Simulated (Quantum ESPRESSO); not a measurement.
# Band extrema and thermoelectric coefficients of Al3GaAs4 (ordered alloy, x = 0.25, cubic ordering, run in its primitive cell, cell built by hand), part 5 of 6

How do electrons and holes move in Al3GaAs4 (ordered alloy, x = 0.25, cubic ordering, run in its primitive cell, cell built by hand)? Find the band edges, their curvature and the transport coefficients against doping.

Quantum ESPRESSO 7.5; DFT PBEsol, scalar-relativistic, plane waves, GBRV ultrasoft pseudopotentials.

So far, gap on the ground-state mesh (eV): step 2 (a first look on a coarse mesh) 1.08; step 3 (relaxing cell and atoms, occupations fixed, SCF threshold …) 1.05. The relaxed cell has a = 5.674 Å (conventional setting).

The structure was built from a prototype and need not be the compound's stable phase.

## (6) Bands along a path

The levels are followed along a path through the zone.

A path through the symmetry points, for the eye.

Input file bands.in:

```
 &control
  verbosity = 'high'
    calculation='bands',
    prefix='x',
    outdir='./tmp',
    pseudo_dir='./pseudo',
 /
 &system
  nbnd = 38
    ibrav=0,
    nat=8,
    ntyp=3,
    ecutwfc=45.0,
    ecutrho=270.0,
    occupations='fixed',
 /
 &electrons
  diago_full_acc = .true.
  diago_thr_init = 1.0d-9
    conv_thr=1.0d-12,
    mixing_beta=0.7,
    electron_maxstep=100,
 /
ATOMIC_SPECIES
 Ga     69.7230  Ga.upf
 Al     26.9815  Al.upf
 As     74.9216  As.upf
CELL_PARAMETERS angstrom
     5.674285332    0.000000000    0.000000000
     0.000000000    5.674285332    0.000000000
     0.000000000    0.000000000    5.674285332
ATOMIC_POSITIONS crystal
 Ga     0.000000000   0.000000000   0.000000000
 Al     0.000000000   0.500000000   0.500000000
 Al     0.500000000   0.000000000   0.500000000
 Al     0.500000000   0.500000000   0.000000000
 As     0.250257652   0.250257652   0.250257652
 As     0.250257652   0.749742348   0.749742348
 As     0.749742348   0.250257652   0.749742348
 As     0.749742348   0.749742348   0.250257652
K_POINTS crystal
 50
   0.000000000  0.000000000  0.000000000 1
   0.000000000  0.062500000  0.000000000 1
   0.000000000  0.125000000  0.000000000 1
   0.000000000  0.187500000  0.000000000 1
   0.000000000  0.250000000  0.000000000 1
   0.000000000  0.312500000  0.000000000 1
   0.000000000  0.375000000  0.000000000 1
   0.000000000  0.437500000  0.000000000 1
      [... 42 more points cut here ...]
```

Launch:

```console
OMP_NUM_THREADS=1 mpirun -n 4 pw.x -nk 4 -in bands.in > bands.out
```

Log:

```text
[banner, memory and clock lines left out]
Program PWSCF v.7.5

     Atomic positions and unit cell read from directory:
     ./tmp/x.save/

     Message from routine setup:
     using ibrav=0 with symmetry is DISCOURAGED, use correct ibrav instead

     G-vector sticks info

     bravais-lattice index     =            0
     lattice parameter (alat)  =      10.7228  a.u.
     unit-cell volume          =    1232.9064 (a.u.)^3
     number of atoms/cell      =            8
     number of atomic types    =            3
     number of electrons       =        48.00
     number of Kohn-Sham states=           38
     kinetic-energy cutoff     =      45.0000  Ry
     charge density cutoff     =     270.0000  Ry
     Exchange-correlation= SLA  PW   PSX  PSC
                           (   1   4  10   8   0   0   0)

     celldm(1)=  10.722845  celldm(2)=   0.000000  celldm(3)=   0.000000
     celldm(4)=   0.000000  celldm(5)=   0.000000  celldm(6)=   0.000000

     crystal axes: (cart. coord. in units of alat)
               a(1) = (   1.000000   0.000000   0.000000 )
               a(2) = (   0.000000   1.000000   0.000000 )
               a(3) = (   0.000000   0.000000   1.000000 )

     reciprocal axes: (cart. coord. in units 2 pi/alat)
               b(1) = (  1.000000  0.000000  0.000000 )
               b(2) = (  0.000000  1.000000  0.000000 )
               b(3) = (  0.000000  0.000000  1.000000 )

     PseudoPot. # 1 for Ga read from file:
     ./pseudo/Ga.upf
     Pseudo is Ultrasoft + core correction, Zval = 19.0
     Using radial grid of  871 points,  6 beta functions with:
                l(1) =   0
                l(2) =   0
                l(3) =   1
                l(4) =   1
                l(5) =   2
                l(6) =   2
     Q(r) pseudized with  8 coefficients,  rinner =    1.250   1.250   1.250
                                                       1.250   1.250

     PseudoPot. # 2 for Al read from file:
     ./pseudo/Al.upf
     Pseudo is Ultrasoft + core correction, Zval =  3.0
     Using radial grid of  893 points,  3 beta functions with:
                l(1) =   0
                l(2) =   1
                l(3) =   2
     Q(r) pseudized with  8 coefficients,  rinner =    0.900   0.900   0.900
                                                       0.900   0.900

     PseudoPot. # 3 for As read from file:
     ./pseudo/As.upf
     Pseudo is Ultrasoft + core correction, Zval =  5.0
     Using radial grid of  875 points,  6 beta functions with:
                l(1) =   0
                l(2) =   0
                l(3) =   1
                l(4) =   1
                l(5) =   2
                l(6) =   2
     Q(r) pseudized with  8 coefficients,  rinner =    1.300   1.300   1.300
                                                       1.300   1.300

     atomic species   valence    mass     pseudopotential
     Ga               19.00    69.72300     Ga( 1.00)
     Al                3.00    26.98150     Al( 1.00)
     As                5.00    74.92160     As( 1.00)

     24 Sym. Ops. (no inversion) found

   Cartesian axes

     site n.     atom                  positions (alat units)
         1        Ga     tau(   1) = (   0.0000000   0.0000000   0.0000000  )
         2        Al     tau(   2) = (   0.0000000   0.5000000   0.5000000  )
         3        Al     tau(   3) = (   0.5000000   0.0000000   0.5000000  )
         4        Al     tau(   4) = (   0.5000000   0.5000000   0.0000000  )
         5        As     tau(   5) = (   0.2502577   0.2502577   0.2502577  )
         6        As     tau(   6) = (   0.2502577   0.7497423   0.7497423  )
         7        As     tau(   7) = (   0.7497423   0.2502577   0.7497423  )
         8        As     tau(   8) = (   0.7497423   0.7497423   0.2502577  )

   Crystallographic axes

     site n.     atom                  positions (cryst. coord.)
         1        Ga     tau(   1) = (  0.0000000  0.0000000  0.0000000  )
         2        Al     tau(   2) = (  0.0000000  0.5000000  0.5000000  )
         3        Al     tau(   3) = (  0.5000000  0.0000000  0.5000000  )
         4        Al     tau(   4) = (  0.5000000  0.5000000  0.0000000  )
         5        As     tau(   5) = (  0.2502577  0.2502577  0.2502577  )
         6        As     tau(   6) = (  0.2502577  0.7497423  0.7497423  )
         7        As     tau(   7) = (  0.7497423  0.2502577  0.7497423  )
         8        As     tau(   8) = (  0.7497423  0.7497423  0.2502577  )

     number of k points=    50
                       cart. coord. in units 2pi/alat
        k(    1) = (   0.0000000   0.0000000   0.0000000), wk =   0.0400000
        k(    2) = (   0.0000000   0.0625000   0.0000000), wk =   0.0400000
        k(    3) = (   0.0000000   0.1250000   0.0000000), wk =   0.0400000
        k(    4) = (   0.0000000   0.1875000   0.0000000), wk =   0.0400000
        k(    5) = (   0.0000000   0.2500000   0.0000000), wk =   0.0400000
        k(    6) = (   0.0000000   0.3125000   0.0000000), wk =   0.0400000
        [...]

                       cryst. coord.
        k(    1) = (   0.0000000   0.0000000   0.0000000), wk =   0.0400000
        k(    2) = (   0.0000000   0.0625000   0.0000000), wk =   0.0400000
        k(    3) = (   0.0000000   0.1250000   0.0000000), wk =   0.0400000
        k(    4) = (   0.0000000   0.1875000   0.0000000), wk =   0.0400000
        k(    5) = (   0.0000000   0.2500000   0.0000000), wk =   0.0400000
        k(    6) = (   0.0000000   0.3125000   0.0000000), wk =   0.0400000
        [...]

     Dense  grid:    92349 G-vectors     FFT dimensions: (  60,  60,  60)

     Smooth grid:    50301 G-vectors     FFT dimensions: (  45,  45,  45)

     Dynamical RAM for                 wfc:       3.64 MB

     Dynamical RAM for     wfc (w. buffer):       3.64 MB

     Dynamical RAM for           str. fact:       4.23 MB

     Dynamical RAM for           local pot:       0.00 MB

     Dynamical RAM for          nlocal pot:      11.22 MB

     Dynamical RAM for                qrad:       3.96 MB

     Dynamical RAM for          rho,v,vnew:       9.17 MB

     Dynamical RAM for           G-vectors:       5.67 MB

     Dynamical RAM for          h,s,v(r/c):       0.26 MB

     Dynamical RAM for          <psi|beta>:       0.07 MB

     Dynamical RAM for                 psi:       7.29 MB

     Dynamical RAM for                hpsi:       7.29 MB

     Dynamical RAM for                spsi:       7.29 MB

     Dynamical RAM for      wfcinit/wfcrot:       7.32 MB

     Dynamical RAM for           addusdens:      67.99 MB

     The potential is recalculated from file :
     ./tmp/x.save/charge-density

     Starting wfcs are   40 randomized atomic wfcs

     Band Structure Calculation
     Davidson diagonalization with overlap

     Computing kpt #:     1  of    13 on this pool

     Computing kpt #:     2  of    13 on this pool

     Computing kpt #:     3  of    13 on this pool

     Computing kpt #:     4  of    13 on this pool

     Computing kpt #:     5  of    13 on this pool

     Computing kpt #:     6  of    13 on this pool

     Computing kpt #:     7  of    13 on this pool

     Computing kpt #:     8  of    13 on this pool

     Computing kpt #:     9  of    13 on this pool

     Computing kpt #:    10  of    13 on this pool

     Computing kpt #:    11  of    13 on this pool

     Computing kpt #:    12  of    13 on this pool

     Computing kpt #:    13  of    13 on this pool

     ethr =  1.00E-09,  avg # of iterations = 62.3

     End of band structure calculation

          k = 0.0000 0.0000 0.0000 (  6355 PWs)   bands (ev):

   -88.5547 -88.5547 -88.5547  -9.1630  -9.1630  -9.1630  -9.0867  -9.0867
    -6.7871  -4.6933  -4.6933  -4.6933  -0.9959  -0.2283  -0.2283   2.9823
     2.9823   2.9823   2.9963   2.9963   2.9963   5.2798   5.2798   5.2798
     6.4989   6.6423   6.6423   6.6423   7.2005   7.5616   7.5616   9.3880
     9.3880   9.3880  13.5904  14.5008  14.5008  15.4102

          k = 0.0000 0.0625 0.0000 (  6299 PWs)   bands (ev):

   -88.5546 -88.5546 -88.5546  -9.1631  -9.1630  -9.1630  -9.0867  -9.0867
    -6.7737  -4.7284  -4.6918  -4.6918  -0.9719  -0.2187  -0.1921   2.9361
     2.9546   2.9546   2.9563   3.0050   3.0050   5.0984   5.2398   5.2398
     6.5709   6.7185   6.7185   6.7319   7.3103   7.6059   7.6376   9.3338
     9.4487   9.4487  13.6702  14.2977  14.5153  15.2252

          k = 0.0000 0.1250 0.0000 (  6299 PWs)   bands (ev):

   -88.5546 -88.5546 -88.5545  -9.1633  -9.1631  -9.1631  -9.0867  -9.0866
    -6.7337  -4.8281  -4.6878  -4.6878  -0.9087  -0.1906  -0.0815   2.8103
     2.8456   2.8656   2.8656   3.0470   3.0470   4.7041   5.1264   5.1264
     6.6457   6.9378   6.9378   7.0001   7.5915   7.7628   7.8566   9.1837
     9.6226   9.6226  13.7708  13.9585  14.5551  14.7323

          k = 0.0000 0.1875 0.0000 (  6303 PWs)   bands (ev):

   -88.5546 -88.5546 -88.5546  -9.1637  -9.1633  -9.1633  -9.0867  -9.0864
    -6.6675  -4.9780  -4.6816  -4.6816  -0.8254  -0.1464   0.1057   2.6345
     2.6870   2.7430   2.7430   3.1176   3.1176   4.2426   4.9563   4.9563
     6.7360   7.2780   7.2780   7.3107   7.8975   8.1150   8.1972   8.9674
     9.8907   9.8907  13.2580  14.0629  14.0629  14.2380

     [... levels at further points cut ...]
          k = 0.5000 0.5000 0.0000 (  6256 PWs)   bands (ev):

   -88.5545 -88.5544 -88.5544  -9.1674  -9.1655  -9.1655  -9.0860  -9.0850
    -5.5356  -5.3210  -5.3210  -5.3204  -0.1035   0.6176   0.6587   0.6587
     2.2423   2.2834   2.2834   2.3239   4.2600   4.3232   4.3232   4.3428
     8.1081   8.5059   8.5059   8.6231  10.8514  10.9114  10.9114  10.9861
    11.0483  11.0508  11.1367  11.1463  11.1463  11.3714

     XML data file, pseudopotentials, collected wavefunctions
```

Elapsed: 72 s, on 4 MPI ranks of Arm Neoverse V1, shared host; peak memory 0.14 GiB; 4.8 min of CPU time.

Electronic bands along the path, in eV, zero at the Fermi or highest occupied level of the dense run; v1 is the highest filled band, c1 the lowest empty one:

```csv
point,v4,v3,v2,v1,c1,c2,c3,c4
Γ,-2.28,0.00,0.00,0.00,1.22,1.36,1.36,1.36
halfway,-2.06,-1.52,-0.53,-0.53,1.57,2.33,2.43,2.43
X,-1.47,-1.47,-1.37,-1.37,2.23,2.44,3.46,3.59
halfway,-1.99,-1.98,-1.08,-1.02,3.12,3.46,3.50,3.69
M,-1.02,-0.96,-0.96,-0.94,2.83,3.23,3.23,3.34
halfway,-2.14,-1.91,-1.13,-0.18,2.03,2.65,2.72,3.02
Γ,-2.28,0.00,0.00,0.00,1.22,1.36,1.36,1.36
halfway,-1.70,-1.70,-0.52,-0.52,1.98,2.40,2.50,2.50
R,-0.89,-0.85,-0.85,-0.85,1.05,2.00,2.00,2.00
halfway,-1.44,-1.40,-1.22,-1.14,2.50,2.93,3.42,3.63
X,-1.47,-1.47,-1.37,-1.37,2.23,2.44,3.46,3.59
jump to R,-0.89,-0.85,-0.85,-0.85,1.05,2.00,2.00,2.00
halfway,-0.98,-0.91,-0.91,-0.91,2.18,2.87,2.87,2.94
M,-1.02,-0.96,-0.96,-0.94,2.83,3.23,3.23,3.34
```

The path shows an indirect gap of 1.05 eV (valence top at Γ, conduction bottom at R). The least direct gap is 1.22 eV.

(Continued in part 6 of 6.)

[Launcher and loader lines and one remark on files are left out of these logs.]

[Logs are printed without paths, hosts, clocks, repeated set-up lines and the standing remarks that a program may print on its own settings, such as how far it seeks lower states.]

[Hosts, paths, dates, database ids (printed as entryN), source tags and the programs' standing remarks are cut or masked in the printed files.]
